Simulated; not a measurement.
Computed results, one entry a study.

```
How Pb(111) screens a field
1.0
     3.50018    0.00000    0.00000
     1.75009    3.03124    0.00000
     0.00000    0.00000   32.28942
Pb
6
Direct
  0.33333 0.33333 0.27873
  0.66667 0.66667 0.36724
  0.00000 0.00000 0.45575
  0.33333 0.33333 0.54425
  0.66667 0.66667 0.63276
  0.00000 0.00000 0.72127
# method: plane-wave DFT, PBE, built-in PAW (and 1 further level or step)
# program: unnamed code
# settings of one run: cutoff 420 eV, 18×18×1 k-mesh, smearing width 0.1 eV, metal Pb, face 111, 6 layers
# cost: 10 runs, 2.5 min in all on 4 threads of Intel Xeon Platinum 8488C (Sapphire Rapids), shared host (the runs of this entry)
# notes: The program’s warnings: xc potential rough in thin density. The atoms are held at bulk positions with the tabulated experimental lattice constant.
# work function: 3.76 eV
# image plane, upper face: 1.64 Å
# induced electrons on the upper face over ε₀E: -1.02
# equivalent conductor thickness p/(ε₀AE): 17.9 Å
# inner field over outer field: -0.00179
```

[Logs are printed without paths, hosts, clocks, repeated set-up lines and the standing remarks that a program may print on its own settings, such as how far it seeks lower states.]

[Hosts, paths, dates, database ids (printed as entryN), source tags and the programs' standing remarks are cut or masked in the printed files.]

[Maps of the electrostatic potential energy from the program leave out the sawtooth potential of an applied field or a dipole correction, so their vacuum need not be flat; planar profiles and work functions include it.]
